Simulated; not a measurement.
## Al22Cr5 (Cr on 19 % of the Al sites, one arrangement): core-level shifts

What do XPS lines of Al22Cr5 (Cr on 19 % of the Al sites, one arrangement) look like, site by site?

Program: an electronic-structure code. Level of theory: DFT, r2SCAN, plane-wave PAW, default files, scalar-relativistic. Results are calculated unless marked as measured.

Most raw output is cut from this account.

In doubt: warnings of the run leave room for a lower electronic state, so energies may not be the lowest and differences between runs may mislead.

**1. Set-up**

Symmetry: Fmm2, No. 42, orthorhombic system. Conventional cell: a = 11.887 Å, b = 11.887 Å, c = 11.887 Å, α = 90.00°, β = 90.00°, γ = 90.00°. Nearest to Al lie 10 Al at 2.80 Å and 2 Cr at 2.80 Å. Al has 8 Al at 2.80 Å and 4 Cr at 2.80 Å nearest. Al has 2 Cr at 2.80 Å and 10 Al at 2.80 Å nearest. Nearest to Cr lie 11 Al at 2.80 Å and 1 Cr at 2.80 Å. It derives from Al. How the cell was made: random alloy; site: Al; solute: Cr; fraction 0.1852; sites picked by the rule 'random', which a small cell need not show; lattice typed at the start. Farther neighbours are not listed.

**2. Relaxing the atoms**

Atoms near a foreign or missing neighbour move off the ideal sites, so they are relaxed first.

File input.yaml:

```yaml
crystal:
  lattice:
    - [0.0, 5.9434522116, 5.9434522116]
    - [5.9434522116, 0.0, 5.9434522116]
    - [5.9434522116, 5.9434522116, 0.0]
  atoms:
    - { symbol: Al, position: [0.0, 0.0, 0.0] }
    - { symbol: Al, position: [0.0, 0.0, 0.3333333333] }
    - { symbol: Al, position: [0.0, 0.0, 0.6666666667] }
    - { symbol: Al, position: [0.0, 0.3333333333, 0.0] }
    - { symbol: Al, position: [0.0, 0.3333333333, 0.3333333333] }
    - { symbol: Cr, position: [0.0, 0.3333333333, 0.6666666667], spin: 3.0 }
    - { symbol: Al, position: [0.0, 0.6666666667, 0.0] }
    - { symbol: Al, position: [0.0, 0.6666666667, 0.3333333333] }
[... 15 atom lines left out ...]
    - { symbol: Al, position: [0.6666666667, 0.3333333333, 0.6666666667] }
    - { symbol: Cr, position: [0.6666666667, 0.6666666667, 0.0], spin: 3.0 }
    - { symbol: Al, position: [0.6666666667, 0.6666666667, 0.3333333333] }
    - { symbol: Al, position: [0.6666666667, 0.6666666667, 0.6666666667] }
magnetization:
  spin_polarized: true
kpoints:
  mp_grid: { grid: [4, 4, 4] }
scf:
  occupations: { method: fermi_dirac, width: 0.08 }
  n_extra_bands: 27
hamiltonian:
  xc: r2scan
  pseudopotentials: { kind: paw }
output:
  forces: true
relax:
  f_tol: 0.04
  max_steps: 35
  cell: {}
```

Command:

```
dft run input.yaml --threads 4 --pin off --max-ram 14336MiB --backend cpu --events-out ev --progress --plain --runs-dir out
```

Run time: 25 min. Hardware: 4 threads of Intel Xeon at 2.50GHz (Skylake/Cascade Lake), shared host; peak memory 2.9 GiB; 1.5 h of CPU time.

Relaxation path:

| step | energy less that of the first step (eV) | largest force component (eV/Å) | pressure (GPa) | volume (Å³) |
| --- | --- | --- | --- | --- |
| 1 | 0.0000 | 0.7960 | -1.13 | 419.90 |
| 2 | -0.4230 | 0.2384 | -0.21 | 413.57 |
| 3 | -0.4527 | 0.0421 | 0.03 | 412.10 |
| 4 | -0.4525 | 0.0663 | -0.03 | 412.31 |
| 5 | -0.4543 | 0.0017 | 0.00 | 412.19 |
| 6* | -0.4534 | 0.0017 | 0.00 | 412.19 |

Relaxation steps marked * repeat the geometry before them on a plane-wave basis chosen anew for their cell, so energy and pressure can jump there. Relaxation step 4 was tried and not accepted.

The run keeps the 4 symmetry operations that it works with, so distortions that break them were not tested.

| conventional cell, symmetrised | before | after | change |
| --- | --- | --- | --- |
| a (Å) | 11.887 | 11.706 | -1.5 % |
| b (Å) | 11.887 | 11.851 | -0.3 % |
| c (Å) | 11.887 | 11.885 | -0.0 % |
| volume (Å³/atom) | 15.55 | 15.27 | -1.8 % |

The atoms that moved most (Å, as changes of fractional coordinates times the final cell):

| atom | dx | dy | dz | length |
| --- | --- | --- | --- | --- |
| Al4 | 0.000 | -0.166 | 0.079 | 0.184 |
| Al27 | 0.000 | 0.166 | 0.079 | 0.184 |
| Cr9 | 0.000 | 0.000 | 0.120 | 0.120 |
| Cr25 | 0.078 | 0.000 | -0.062 | 0.100 |
| Cr6 | -0.078 | 0.000 | -0.062 | 0.100 |
| Al8 | 0.047 | 0.067 | -0.048 | 0.095 |
| Al7 | -0.047 | -0.067 | -0.048 | 0.095 |
| Al21 | -0.047 | 0.067 | -0.048 | 0.095 |

This step gave:

| Item | Value |
| --- | --- |
| free energy | -28804.1289 eV |
| energy at zero smearing | -28804.0089 eV |
| smearing term TS | 0.2400 eV |
| Fermi energy | 9.707 eV |
| magnetization | 13.97 μB |
| absolute magnetization | 17.95 μB |
| symmetry operations | 4 |
| pressure | 0.001227 GPa |

The relaxation ends with a largest force component of 0.0017 eV/Å and a pressure of 0.00 GPa.

**3. Valence states**

First the ground state, then the DOS by atom and shell, which the cross sections turn into spectra.

File input.yaml:

```yaml
crystal:
  lattice:
    - [0.0, 5.852980599, 5.9426403995]
    - [5.9252716276, 0.0, 5.9426403995]
    - [5.9252716276, 5.852980599, 0.0]
  atoms:
    - { symbol: Al, position: [-0.0059969906, 0.0028909556, 0.001312688] }
    - { symbol: Al, position: [-0.0038217258, 0.0001875949, 0.3331457384] }
    - { symbol: Al, position: [0.0023530969, 0.0003198486, 0.6643135698] }
    - { symbol: Al, position: [-0.0075976418, 0.3541579051, -0.0208245718] }
    - { symbol: Al, position: [0.0053772558, 0.3344005122, 0.3269606854] }
    - { symbol: Cr, position: [0.0013428625, 0.3214758943, 0.6653238041], spin: 3.0 }
    - { symbol: Al, position: [-0.00567878, 0.6643445045, -0.0056870617] }
    - { symbol: Al, position: [-0.0023221622, 0.6609878866, 0.3470213372] }
[... 15 atom lines left out ...]
    - { symbol: Al, position: [0.6653539786, 0.3315399863, 0.6726636573] }
    - { symbol: Cr, position: [0.6548092276, 0.6680095292, 0.0118574391], spin: 3.0 }
    - { symbol: Al, position: [0.6677338455, 0.6720439225, 0.3332615466] }
    - { symbol: Al, position: [0.6874912385, 0.6590690248, 0.6742643085] }
magnetization:
  spin_polarized: true
kpoints:
  mp_grid: { grid: [4, 4, 4] }
scf:
  occupations: { method: fermi_dirac, width: 0.08 }
  n_extra_bands: 27
hamiltonian:
  xc: r2scan
  pseudopotentials: { kind: paw }
output:
  forces: true
  stress: true
  dos:
    projected:
      site_lists:
        Al: [0, 1, 2, 3, 4, 6, 7, 9, 10, 11, 13, 14, 15, 16, 17, 18, 20, 21, 22, 23, 25, 26]
        Cr: [5, 8, 12, 19, 24]
    de: 0.05
    e_range: [-30, 12]
    method: { smearing: { sigma: 0.1, scheme: gaussian } }
```

The job ended after 5.7 min (4 threads; peak memory 2.9 GiB; 21 min of CPU time).

This step gave:

* pressure: 0.001252 GPa
* zero of energy: Fermi level
* share of occupied states in no projected shell: 0.0139 of the occupied states in the window
* DOS at the Fermi level: 11.85 states/eV/cell

The DOS has structure finer than the step of the table below, so its rows give means over 0.5 eV, whole bins alone (the curve runs from -13.4 to 2.42 eV). Peaks (eV: height): total -1.98: 19.1, -1.38: 19.8, -0.68: 14.1, 1.32: 15.8; Al 3p -4.08: 6.79, -3.27: 6.55, -2.17: 6.54, -1.07: 6.49; Cr 3d -1.98: 10.8, -1.38: 10.8, 1.32: 5.88, 2.33: 6.88; Al 3s -9.78: 2.45, -8.07: 2.60, -6.38: 2.58, 1.32: 2.58; Cr 4s -11.38: 0.372, -10.88: 0.483, -9.78: 0.369, 1.93: 0.380.

* holds the states left over by the projection beside any projected weight of its own. DOS against E, zero at the Fermi level; means over each step; values in states/eV/cell:

| E (eV) | total | Al 3p | Cr 3d | Al 3s | Cr 4s | Cr 4p* |
| --- | --- | --- | --- | --- | --- | --- |
| -12.5 | 0 | 0 | 0 | 0 | 0 | 0 |
| -12.0 | 0.00775 | 1.1e-4 | 0 | 0.00572 | 0.00191 | 1.1e-5 |
| -11.5 | 0.887 | 0.146 | 3.4e-4 | 0.568 | 0.171 | 0.00181 |
| -11.0 | 2.49 | 0.877 | 0.00383 | 1.30 | 0.294 | 0.00872 |
| -10.5 | 2.66 | 1.26 | 0.0114 | 1.18 | 0.188 | 0.0134 |
| -10.0 | 3.50 | 1.84 | 0.0251 | 1.40 | 0.227 | 0.0209 |
| -9.5 | 3.22 | 1.83 | 0.0341 | 1.21 | 0.118 | 0.0241 |
| -9.0 | 5.48 | 3.23 | 0.0857 | 1.90 | 0.218 | 0.0446 |
| -8.5 | 3.39 | 2.05 | 0.0736 | 1.11 | 0.117 | 0.0299 |
| -8.0 | 6.28 | 3.88 | 0.192 | 1.99 | 0.157 | 0.0599 |
| -7.5 | 5.80 | 3.62 | 0.227 | 1.72 | 0.170 | 0.0557 |
| -7.0 | 4.83 | 3.00 | 0.259 | 1.42 | 0.105 | 0.0499 |
| -6.5 | 7.68 | 4.84 | 0.450 | 2.12 | 0.186 | 0.0812 |
| -6.0 | 6.84 | 4.22 | 0.465 | 1.93 | 0.144 | 0.0832 |
| -5.5 | 6.33 | 3.92 | 0.517 | 1.66 | 0.152 | 0.0807 |
| -5.0 | 8.79 | 5.27 | 1.07 | 2.19 | 0.136 | 0.114 |
| -4.5 | 9.40 | 5.84 | 1.29 | 1.98 | 0.169 | 0.128 |
| -4.0 | 9.96 | 6.27 | 1.92 | 1.50 | 0.129 | 0.134 |
| -3.5 | 10.8 | 6.09 | 2.96 | 1.45 | 0.150 | 0.146 |
| -3.0 | 10.8 | 5.47 | 3.62 | 1.36 | 0.182 | 0.153 |
| -2.5 | 14.7 | 6.00 | 6.99 | 1.31 | 0.213 | 0.209 |
| -2.0 | 18.0 | 6.11 | 9.95 | 1.45 | 0.205 | 0.283 |
| -1.5 | 18.1 | 6.14 | 9.73 | 1.66 | 0.254 | 0.335 |
| -1.0 | 13.9 | 5.74 | 6.00 | 1.55 | 0.233 | 0.388 |
| -0.5 | 12.5 | 5.53 | 4.42 | 1.80 | 0.262 | 0.491 |
| 0.0 | 11.2 | 4.69 | 4.16 | 1.64 | 0.243 | 0.508 |
| 0.5 | 13.0 | 5.32 | 4.84 | 1.94 | 0.232 | 0.681 |
| 1.0 | 13.2 | 5.16 | 4.74 | 2.22 | 0.245 | 0.790 |
| 1.5 | 13.3 | 4.85 | 5.09 | 2.24 | 0.238 | 0.898 |
| 2.0 | 12.4 | 3.83 | 5.33 | 2.02 | 0.319 | 0.888 |

Sums over each group's atoms; a table of it gives point samples, which can step over narrow peaks. The DOS of the group by E, zero at the Fermi level; values in states/eV:

| E (eV) | Al: Al 3p | Cr: Cr 3d | Al: Al 3s | Cr: Cr 4s |
| --- | --- | --- | --- | --- |
| -13.32 | 0 | 0 | 0 | 0 |
| -12.72 | 0 | 0 | 0 | 0 |
| -12.12 | 0 | 0 | 0 | 0 |
| -11.53 | 0.123 | 2.8e-4 | 0.543 | 0.164 |
| -10.93 | 1.36 | 0.00601 | 1.91 | 0.408 |
| -10.12 | 1.24 | 0.0157 | 1.02 | 0.139 |
| -9.53 | 0.793 | 0.0150 | 0.529 | 0.0334 |
| -8.93 | 3.11 | 0.0877 | 1.80 | 0.181 |
| -8.32 | 2.02 | 0.0848 | 1.03 | 0.0893 |
| -7.72 | 4.02 | 0.247 | 1.95 | 0.155 |
| -7.12 | 3.55 | 0.263 | 1.75 | 0.144 |
| -6.53 | 5.02 | 0.448 | 2.14 | 0.219 |
| -5.92 | 4.12 | 0.436 | 1.83 | 0.160 |
| -5.12 | 5.12 | 0.985 | 2.18 | 0.104 |
| -4.53 | 5.97 | 1.38 | 2.11 | 0.174 |
| -3.92 | 6.44 | 2.12 | 1.38 | 0.121 |
| -3.33 | 6.47 | 3.03 | 1.53 | 0.157 |
| -2.73 | 5.94 | 5.05 | 1.42 | 0.219 |
| -2.12 | 6.43 | 10.1 | 1.53 | 0.243 |
| -1.52 | 6.32 | 10.1 | 1.71 | 0.251 |
| -0.93 | 5.10 | 5.04 | 1.47 | 0.211 |
| -0.12 | 4.71 | 4.04 | 1.65 | 0.248 |
| 0.07 | 4.54 | 4.12 | 1.57 | 0.242 |
| 0.47 | 5.35 | 4.97 | 1.85 | 0.226 |
| 1.07 | 5.15 | 4.83 | 2.17 | 0.254 |
| 1.68 | 4.01 | 4.69 | 1.96 | 0.221 |
| 2.27 | 4.00 | 6.69 | 1.89 | 0.364 |

This run's widths, added to any smearing of the DOS itself: Gaussian 0.6 eV, Lorentzian 0.05 eV plus 0.05 an eV of depth. Table of intensity by binding energy, zero at the Fermi level; values in % of the maximum within 13 eV:

| binding energy (eV) | 21.2 eV | 150 eV | 1486.7 eV | 5414.7 eV | 8047.8 eV |
| --- | --- | --- | --- | --- | --- |
| -1.0 | 0.949 | 0.980 | 1.31 | 1.79 | 1.89 |
| -0.5 | 3.22 | 3.31 | 4.39 | 5.96 | 6.29 |
| 0.0 | 24.8 | 25.6 | 34.4 | 47.3 | 50.0 |
| 0.5 | 50.2 | 51.6 | 67.4 | 89.8 | 94.5 |
| 1.0 | 71.1 | 72.0 | 81.7 | 94.1 | 96.4 |
| 1.5 | 97.3 | 97.4 | 99.3 | 99.4 | 98.9 |
| 2.0 | 97.8 | 97.8 | 97.3 | 92.9 | 91.3 |
| 2.5 | 73.4 | 74.2 | 79.4 | 83.9 | 84.3 |
| 3.0 | 44.8 | 46.4 | 59.4 | 75.8 | 78.8 |
| 3.5 | 33.1 | 35.2 | 52.2 | 74.0 | 78.1 |
| 4.0 | 24.5 | 27.0 | 48.0 | 75.9 | 81.4 |
| 4.5 | 18.1 | 20.8 | 47.3 | 85.3 | 93.1 |
| 5.0 | 14.4 | 16.9 | 45.1 | 86.7 | 95.4 |
| 5.5 | 10.1 | 12.4 | 38.8 | 78.6 | 87.0 |
| 6.0 | 8.63 | 11.0 | 38.8 | 81.0 | 90.1 |
| 6.5 | 7.71 | 10.1 | 37.7 | 79.7 | 88.7 |
| 7.0 | 5.98 | 7.97 | 31.9 | 68.6 | 76.5 |
| 7.5 | 5.32 | 7.34 | 32.3 | 70.9 | 79.3 |
| 8.0 | 4.70 | 6.68 | 31.7 | 70.7 | 79.2 |
| 8.5 | 3.63 | 5.31 | 27.4 | 62.4 | 70.1 |
| 9.0 | 3.27 | 4.93 | 27.8 | 64.4 | 72.7 |
| 9.5 | 2.66 | 4.08 | 24.8 | 58.6 | 66.3 |
| 10.0 | 2.21 | 3.45 | 22.8 | 55.3 | 63.0 |
| 10.5 | 1.76 | 2.80 | 20.2 | 50.3 | 57.5 |
| 11.0 | 1.20 | 2.08 | 16.5 | 42.2 | 48.5 |
| 11.5 | - | 1.21 | 9.88 | 25.7 | 29.6 |
| 12.0 | - | 0.574 | 4.18 | 10.7 | 12.3 |
| 12.5 | - | 0.327 | 1.98 | 4.89 | 5.61 |
| 13.0 | - | 0.233 | 1.24 | 2.99 | 3.40 |

Maxima picked by a test of local sharpness, so broad peaks and shoulders can be missing; peaks within 0.45 eV of a curve's cut are left out. Valence peaks, by row:

| photon energy (eV) | binding energy (eV) | height (% of the maximum within 13 eV) | main shell | its share (%) |
| --- | --- | --- | --- | --- |
| 21.2 | 1.75 | 100 | Cr 3d | 96.25 |
| 150 | 1.75 | 100 | Cr 3d | 93.1 |
| 1487 | 8.95 | 27.82 | Al 3s | 77.31 |
| 1487 | 7.7 | 32.75 | Al 3s | 73.79 |
| 1487 | 6.2 | 39.32 | Al 3s | 69.79 |
| 1487 | 1.6 | 100 | Cr 3d | 65.13 |
| 5415 | 9 | 64.51 | Al 3s | 85.62 |
| 5415 | 7.75 | 72.47 | Al 3s | 85.78 |
| 5415 | 6.25 | 82.69 | Al 3s | 85.26 |
| 5415 | 4.8 | 88.18 | Al 3s | 82.71 |
| 5415 | 1.4 | 100 | Al 3s | 59.93 |
| 8048 | 9 | 72.78 | Al 3s | 85.98 |
| 8048 | 7.75 | 81.14 | Al 3s | 86.79 |
| 8048 | 6.25 | 91.98 | Al 3s | 86.83 |
| 8048 | 4.8 | 96.76 | Al 3s | 85.39 |
| 8048 | 1.35 | 100 | Al 3s | 68.18 |
| 8048 | 0.65 | 96.43 | Al 3s | 73.35 |

The intensity has structure finer than the step of the table below, so its rows give means over 1 eV, whole bins alone (the curve runs from -13.4 to 1.43 eV). Peaks (eV: height): Al K-beta -2.2: 100.0; Al K-beta, E along x -2.3: 100; Al K-beta, E along y -2.1: 104; Al K-beta, E along z -1.4: 100; Al L2,3 -9.1: 76.4, -6.4: 97.6, -5.0: 99.8, -0.6: 90.7.

Shapes are the site's partial DOS without matrix elements, which overweights lines from ligand s bands. Table of intensity by emission energy less the core level's binding energy, zero at the Fermi level; means over each step; values in % of the unpolarised maximum:

| emission energy less the core level's binding energy (eV) | Al K-beta | Al K-beta, E along x | Al K-beta, E along y | Al K-beta, E along z | Al L2,3 | Cr L-alpha |
| --- | --- | --- | --- | --- | --- | --- |
| -12 | 5.24 | 5.26 | 5.18 | 5.28 | 11.4 | 0.253 |
| -11 | 14.7 | 14.8 | 14.6 | 14.8 | 44.4 | 0.385 |
| -10 | 28.6 | 28.7 | 28.5 | 28.6 | 60.8 | 0.697 |
| -9 | 41.5 | 41.6 | 41.4 | 41.6 | 70.7 | 1.31 |
| -8 | 52.9 | 53.5 | 51.2 | 54.0 | 78.5 | 2.47 |
| -7 | 60.4 | 61.4 | 57.9 | 61.8 | 78.1 | 4.09 |
| -6 | 71.0 | 71.8 | 68.9 | 72.1 | 90.5 | 6.60 |
| -5 | 82.7 | 83.1 | 81.8 | 83.4 | 93.9 | 12.5 |
| -4 | 96.6 | 96.1 | 98.3 | 95.5 | 76.7 | 24.1 |
| -3 | 96.1 | 95.1 | 99.1 | 93.9 | 67.5 | 48.1 |
| -2 | 98.8 | 98.2 | 101 | 96.6 | 70.1 | 94.0 |
| -1 | 92.9 | 91.3 | 94.5 | 92.4 | 81.3 | 72.8 |
| 0 | 46.3 | 43.5 | 48.1 | 42.6 | 43.4 | 26.6 |

Table of broadened DOS, unweighted empty DOS by E, zero at the Fermi level; read off at these points:

E (eV), broadened DOS, unweighted empty DOS (states/eV/cell) and a bar:
```
    -0.93        0.0 
    -0.82        0.0 
    -0.62        0.1 
    -0.53        0.2 #
    -0.42        0.6 #
    -0.33        1.2 ###
    -0.12        3.6 ########
    -0.03        5.4 ############
     0.07        7.2 ################
     0.28       10.5 #######################
     0.38       11.6 #########################
     0.47       12.3 ###########################
     0.57       12.7 ############################
     0.78       13.0 ############################
     0.88       13.1 #############################
     0.97       13.3 #############################
     1.18       13.6 ##############################
     1.27       13.7 ##############################
     1.38       13.6 ##############################
     1.48       13.3 #############################
     1.68       12.7 ############################
     1.77       12.5 ###########################
```

Recipe: projected DOS times atomic cross section and asymmetry factor (unpolarised light, 54.7° from the beam), occupied states only, Fermi edge at 300 K, a Lorentzian width of 0.05 eV growing by 0.05 eV per eV of binding energy, and a resolution of 0.6 eV. Curves are cut 10 eV under the photon energy, above any shell that the free atom's threshold puts out of reach, or at the lower edge of the window: 11.2 eV at 21.2 eV, 13.4 eV at 150 eV, 13.4 eV at 1486.7 eV, 13.4 eV at 5414.7 eV and 13.4 eV at 8047.8 eV. A star in tables and legends marks shells that hold the states left over by the projection (1.4 % of the filled ones), a stand-in for orbitals that the files don't project on. Matrix elements of the solid and inelastic losses aren't modelled, nor non-dipole terms, which matter above 3 keV.

Share of each shell in the spectrum's area (%), by photon energy:

| shell | 21.2 eV | 150 eV | 1486.7 eV | 5414.7 eV | 8047.8 eV |
| --- | --- | --- | --- | --- | --- |
| Al 3s | 5.0 | 6.9 | 47.8 | 76.4 | 80.0 |
| Al 3p | 6.0 | 11.9 | 14.3 | 6.8 | 4.9 |
| Cr 4s | 0.2 | 0.3 | 3.3 | 8.4 | 10.1 |
| Cr 3d | 88.7 | 80.8 | 34.1 | 7.9 | 4.5 |

Cross sections used, in Mb an electron:

| shell | 21.2 eV | 150 eV | 1486.7 eV | 5414.7 eV | 8047.8 eV |
| --- | --- | --- | --- | --- | --- |
| Al 3s | 0.15 | 0.028 | 3.5e-4 | 1.3e-5 | 4.3e-6 |
| Al 3p | 0.070 | 0.018 | 4.0e-5 | 4.4e-7 | 1.0e-7 |
| Cr 4s | 0.055 | 0.010 | 2.0e-4 | 1.2e-5 | 4.6e-6 |
| Cr 3d | 1.9 | 0.23 | 1.7e-4 | 9.3e-7 | 1.7e-7 |

The largest force component on a free atom is 0.002 eV/Å, so the atoms are at rest for these settings too. At the Fermi level the DOS is 11.85 states/eV a cell, and on the broadened curves Al 3p holds 42 % of the total there.

[end of part 1 of 2]

[Logs are printed without paths, hosts, clocks, repeated set-up lines and the standing remarks that a program may print on its own settings, such as how far it seeks lower states.]

[Hosts, paths, dates, database ids (printed as entryN), source tags and the programs' standing remarks are cut or masked in the printed files.]

[Maps of the electrostatic potential energy from the program leave out the sawtooth potential of an applied field or a dipole correction, so their vacuum need not be flat; work functions include it.]
